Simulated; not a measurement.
# Na2H2SO (built on the sites of a database entry of NaHO), mode at q = (0, -0.5, 0) of 415.3i cm⁻¹, pattern of space group no. 7: energy from the parent against largest atomic shift, fitted and tested on a withheld row

System: Na2H2SO (built on the sites of a database entry of NaHO), mode at q = (0, -0.5, 0) of 415.3i cm⁻¹, pattern of space group no. 7, 4 Na, 4 H, 2 S and 2 O in the cell. Cell as run: a = 3.773, b = 6.220, c = 7.629 Å, angles 72.1, 90.0, 90.0°, 12 atoms. From the study “Na2H2SO (built on the sites of a database entry of NaHO): a soft mode frozen in”.

Method: DFT PBEsol, scalar-relativistic, plane waves, PAW. Settings shared by all rows: cutoff 420 eV. Each path keeps the symmetry of its pattern, so a lower phase may lie along a pattern not tried. The q mesh stands for a supercell only 7.5 Å across, so branches between the solved wavevectors are rough. The starting cell was built on a prototype and not taken from a measurement, so the phase need not exist.

Computed values, one withheld:

| largest atomic shift (Å) | energy from the parent (meV/atom) |
| --- | --- |
| 0 | 0.00 |
| 0.04 | -0.11 |
| 0.08 | -0.42 |
| 0.14 | -1.20 |
| 0.22 | -2.42 |
| 0.32 | -3.19 |
| 0.45 | -0.10 |
| 0.6 | ? |

Choose a law, fit it, and give the withheld energy from the parent (largest atomic shift = 0.6 Å).

**Law.** Measured from the parent, where it is zero, the energy is expanded in even powers of the amplitude, as for a mode whose two signs are alike. In symbols, E = c2 u² + c4 u⁴ + c6 u⁶, with energy from the parent in meV/atom.

**Fit.** Least squares on 6 rows gives c2 = -68.5083, c4 = 394.604 and c6 = -290.036.

| largest atomic shift (Å) | computed | fit | computed − fit |
| --- | --- | --- | --- |
| 0.04 | -0.11 | -0.109 | -0.001 |
| 0.08 | -0.42 | -0.422 | 0.002 |
| 0.14 | -1.20 | -1.193 | -0.007 |
| 0.22 | -2.42 | -2.424 | 0.004 |
| 0.32 | -3.19 | -3.189 | -0.001 |
| 0.45 | -0.10 | -0.100 | 0.000 |

The quadratic term is negative, so the parent is unstable along this mode; the fit's minimum lies at u = 0.312 Å, 3.2 meV/atom down.

**Prediction.** At largest atomic shift = 0.6 Å the law predicts 12.946 meV/atom. The computed value is 13.76 meV/atom, 0.814 above the prediction (6.3 % of it). The row lies beyond the fitted rows, so this is an extrapolation. The miss is 240 times the rms residual of the fit, 0.003.

So the prediction fails: the law follows the fitted rows but not this one.

Measured cost of this study's runs, whether or not they are used above (PBEsol, Na2H2SO, cutoff 420 eV), all on 8 threads of Arm Neoverse V1, shared host:

| run | atoms | k-mesh | q-mesh | runs | wall time |
| --- | --- | --- | --- | --- | --- |
| SCF | 6 | 6×6×6 | – | 11 | 1.2 to 2.4 s each |
| cell relaxation | 6 | 6×6×6 | – | 5 | 6.5 to 72 s each |
| DFPT phonons | 6 | 6×6×6 | – | 2 | 83 to 86 s each |
| DFPT phonons | 6 | 6×6×6 | 2×2×2 | 1 | 3.5 min |
| SCF | 12 | 6×4×4 | – | 8 | 3.3 to 3.5 s each |

[Hosts, paths, dates, database ids (printed as entryN), source tags and the programs' standing remarks are cut or masked in the printed files.]
